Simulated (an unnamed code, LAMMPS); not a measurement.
# Gaps and forces of Al2O3 with crystalline order left by the classical run (155 atoms) up the ladder of functionals, part 2 of 2

Wanted: a ladder of functionals for Al2O3 with crystalline order left by the classical run (155 atoms) at one geometry.

unnamed code; Kohn-Sham DFT, PBE, PAW (set soft_2), plane waves.

The cell: 62 Al and 93 O. The quench rate of 20 K/ps is many orders above laboratory rates. The network of bonds at the start is that of the classical potential that made the cell. Sampling is at Γ alone, for a cell whose shortest periodic width is 12 Å.

So far. Step 9 (Another try, on a changed input): The fault in the input: an impossible spin (magnetization.initial_magnetization = 1 and magnetization.spin_polarized = true). The fix is to take out magnetization.initial_magnetization and take out magnetization.spin_polarized. Step 10 (Changed: hamiltonian.xc = "lda"): Forces differ from the reference by 84 meV/Å r.m.s., 21 % of their size; the pressure by -9.9 GPa and the gap by -0.084 eV.

## Step 12: What the reference run shows (continued)

Electrostatic potential energy in the ac plane at fractional y = 0.225, with atoms of Al and O within 0.2 Å of it. With pseudopotentials it is smooth inside the atoms' cores, unlike the true potential.

Values in eV, 13 rows by 16 columns, each cell a mean:
```
 -3  -4   4  -8   2   7   2  -5  -6   3   0  -4  -2   9  11   8
 -5  -6  -1 -24  -3  10   3  -5  -5   4   6  10  10   3  10   8
  8   7  10  11  11  11   7   4   6  11  12  12   7  -5   4   9
  5   3   6   3  10  11   2  -5  -3   8  11  11  -2  -6  -6   6
  1  -7  -5 -26  -2  11  -1  -3  -5 -14 -12  11   6  -2   3   7
  7   5   8   9  12  11   8   4   7   5   1   7  10   8   8   8
  9  11  12  12  10   1  -3   4  10   5  -4   2  10   7  -2  -1
  9  11  10  -2  -8  -6  -2  -4  10  10  -8 -17   8   7  -1   1
 11   9   7 -13 -17   3   0   6  11  12   0 -13   0   7   9  11
 12   8  -2   0   9  11   7   0   2  10   8  -5  -2  -3  10  12
 10  10   5  -5   1  11  -1  -3  -5  -6 -17  -3  -4  -1   7   9
 10  12  10 -19 -15  10   6  -3  -1   0 -13  -1   1 -25 -10   8
  9  10  10   6   4   8   9   5   6   9  -2  -2  -6   2   7   9
```
Columns run along a (11.6 Å; values clipped at the 3rd and 97th percentile), rows up along c (11.6 Å). Atoms in or near the plane, at fractional coordinates: Al at (0.72, 0.02), Al at (0.49, 0.92), Al at (0.48, 0.18), Al at (0.48, 0.67), Al at (0.39, 0.42), Al at (0.76, 0.25), O at (0.22, 0.90), O at (0.69, 0.38), O at (0.22, 0.65), O at (0.24, 0.12), O at (0.25, 0.36).

Forces differ by site in this geometry: O atoms with 2 neighbours bear 0.99 eV/Å on average, against 0.69 eV/Å for those with 3. Mean Löwdin charges: Al +1.34, O -0.83 e (they miss 0.82 % of the electrons, so they add up to more than the cell's charge).

## Step 13: Structure statistics

Bonds and neighbours are counted at the geometry of the runs.

Density 3.36 g/cm³, 10.08 Å³ an atom.

g(r), total and by pair (bins of 0.2 Å):

```csv
r (Å),total,O-O,O-Al,Al-Al
1.60,0.04,0.00,0.08,0.00
1.80,3.41,0.00,7.11,0.00
2.00,0.66,0.00,1.37,0.00
2.20,0.14,0.00,0.30,0.00
2.40,0.19,0.15,0.29,0.00
2.60,0.78,1.76,0.29,0.09
2.80,1.76,3.99,0.32,1.09
3.00,1.50,2.16,0.42,3.22
3.20,1.17,1.09,0.74,2.60
3.40,1.12,0.77,1.17,1.77
3.60,0.96,0.57,1.30,0.83
3.80,0.80,0.27,1.31,0.45
4.00,0.75,0.26,1.17,0.58
4.20,0.95,0.39,1.48,0.62
4.40,1.03,0.75,1.34,0.72
4.60,1.09,1.20,1.06,0.96
4.80,1.04,1.38,0.88,0.70
5.00,0.94,1.26,0.67,1.02
5.20,0.94,1.34,0.65,0.94
5.40,1.03,1.50,0.64,1.16
5.60,1.15,1.64,0.76,1.24
```

Bonds by pair of elements; cutoffs follow the first minimum of g(r), held within bounds set by covalent radii, and pairs that aren't listed don't count as bonded:

```csv
pair A-B,cutoff (Å),bonds,mean length (Å),spread (Å),shortest (Å),B about A,A about B
O-Al,2.27,277,1.85,0.104,1.69,2.98,4.47
```

How many atoms have how many bonded neighbours:

```csv
element,mean,2,3,4,5,6
Al,4.47,0,0,37,21,4
O,2.98,9,77,7,0,0
```

Oxygen atoms by the number of network formers (Si, P, Ge, B, Al, As, Ga) bound to them:

```csv
network formers bound to O,O atoms,per cent
0,0,0
1,0,0
2,9,9.7
3,77,82.8
4,7,7.5
```

Network units: each former by its oxygen neighbours and how many of them bridge to another former:

```csv
former,O neighbours,bridging O,atoms
Al,4,4,37
Al,5,5,21
Al,6,6,4
```

Rings of the network by King's shortest-path rule, up to 12 atoms, one path for each pair of neighbours; H, halogens, alkali and alkaline-earth atoms are left out, and the last column divides by all other atoms, bonded or not:

```csv
ring size (atoms),rings,per network atom
4,26,0.168
6,95,0.613
8,132,0.852
10,25,0.161
12,2,0.013
```

First main peaks of g(r), for some of the pairs, lie near 2.8 Å (O-O), 1.8 Å (O-Al) and 3.1 Å (Al-Al). Counting bonds as in the table, 60 % of Al atoms have 4 and 83 % of O atoms have 3 bonded neighbours. 10 % of the oxygens bridge two formers (Al) and 0 % are non-bridging; 83 % join three; 8 % join four. The commonest Al unit has 4 oxygens, 4 of them shared with other formers (37 of 62 atoms). Rings of 8 atoms are the most common (47 % of those counted); sizes run from 4 to 12, where the search stops.

A closer look about Al49, which has 6 bonded neighbours where the commonest count for Al is 4: 12 atoms, nearest first, numbered in the order of the input, with positions taken from that point.

```csv
atom,x,y,z,distance (Å),bonds,Löwdin charge (e),Fx,Fy,Fz (eV/Å)
Al49,0.00,0.00,0.00,0.00,6,1.29,-0.16,0.06,0.24
O95,0.91,-0.36,-1.54,1.82,3,-0.83,-0.21,0.70,-0.08
O124,1.36,-0.13,1.25,1.85,3,-0.82,-0.71,0.99,0.34
O146,-1.50,0.69,-0.84,1.85,4,-0.81,0.10,0.42,0.80
O90,-0.80,-1.83,0.11,2.00,3,-0.83,0.26,0.47,-0.34
O79,0.57,1.98,0.08,2.06,3,-0.84,0.51,-1.08,0.03
O94,-1.21,0.31,1.69,2.10,4,-0.80,0.16,-0.75,-0.67
Al40,1.82,1.75,1.33,2.85,5,1.30,-0.10,-0.33,-0.12
Al50,-1.91,-1.58,1.46,2.88,5,1.33,-0.05,0.06,0.26
Al56,-0.76,2.76,-0.68,2.95,5,1.32,-0.65,0.51,0.03
Al32,-2.58,1.25,0.83,2.98,6,1.28,-0.32,0.22,-0.09
Al29,-1.93,-0.05,-2.34,3.03,4,1.40,0.00,-0.40,-0.30
```

The column of bonds counts only the pairs O-Al within 2.27 Å; other neighbours, such as metal atoms beside each other in a compound, aren't counted, and periodic images can show an atom twice.

## Step 14: Outcome

```
free energy per atom                             : -556.8200 eV/atom
pressure                                         : 1.652 GPa
r.m.s. force component                           : 0.4072 eV/Å
gap (highest filled to lowest empty level) : 3.58 eV
wall time of the 7 DFT runs                      : 25 min
```

What this shows: In order of size, the gap is 3.48 eV (PBEsol), 3.50 eV (LDA), 3.58 eV (PBE), 4.32 eV (r2SCAN), 5.31 eV (HSE06) and 6.06 eV (PBE0). Among the changes of functional, dispersion, potentials or spin set against this reference that can be judged, functional LDA moves the forces most, by 84 meV/Å r.m.s. (21 %). Left aside here: hamiltonian.xc = "lda" (84 meV/Å). The gap changes by +1.73 eV with HSE06.

The highest filled and lowest empty levels differ by 3.58 eV (at Γ alone); a semilocal functional tends to put such gaps too low. In a disordered cell it changes from sample to sample, and tail or defect levels can set it. Forces differ by site in this geometry: O atoms with 2 neighbours bear 0.99 eV/Å on average, against 0.69 eV/Å for those with 3. Counting bonds as in the table, 60 % of Al atoms have 4 and 83 % of O atoms have 3 bonded neighbours. 10 % of the oxygens bridge two formers (Al) and 0 % are non-bridging; 83 % join three; 8 % join four.

Caveats: The geometry was minimised with a classical potential after classical dynamics and isn't relaxed at this level: its force components are 0.41 eV/Å r.m.s. The stress is far from hydrostatic: its diagonal is 5.2, 0.8, -1.0 GPa, compression counted positive. The pressure of 1.7 GPa belongs to a cell and atoms that aren't relaxed at this level.

Calculation beside experiment:

```csv
quantity,measured,this cell,difference,method of the measurement
number of O about Al,4.73,4.47,-5.5 %,27Al MAS NMR
```

The cell differs from the measured neighbour counts by up to 5.5 %. The network comes from the model that made the cell; DFT did not move the atoms, so distances and counts test that model. Our coordination numbers hang on a cutoff, and experiments count neighbours in their own ways.

Measured cost of this study's runs, whether or not they are used above (Al2O3, 155 atoms), on shared hosts:

| program | run | level | k-mesh | cutoff | hardware | runs | wall time |
| --- | --- | --- | --- | --- | --- | --- | --- |
| unnamed code | SCF and DOS | PBE | 1×1×1 | 420 eV | 4 threads of Arm Neoverse V1 | 1 | 45 s |
| unnamed code | SCF and DOS | HSE06 | 1×1×1 | 420 eV | 4 threads of Arm Neoverse V1 | 1 | 10 min |
| unnamed code | SCF and DOS | r2SCAN | 1×1×1 | 500 eV | 4 threads of Arm Neoverse V1 | 1 | 85 s |
| unnamed code | SCF and DOS | LDA | 1×1×1 | 420 eV | 4 threads of Arm Neoverse V1 | 2 | 37 s each |
| unnamed code | SCF and DOS | PBE0 | 1×1×1 | 420 eV | 4 threads of Arm Neoverse V1 | 1 | 10 min |
| unnamed code | SCF and DOS | PBEsol | 1×1×1 | 420 eV | 4 threads of Arm Neoverse V1 | 1 | 38 s |

[Logs are printed without paths, hosts, clocks, repeated set-up lines and the standing remarks that a program may print on its own settings, such as how far it seeks lower states.]

[Hosts, paths, dates, database ids (printed as entryN), source tags and the programs' standing remarks are cut or masked in the printed files.]
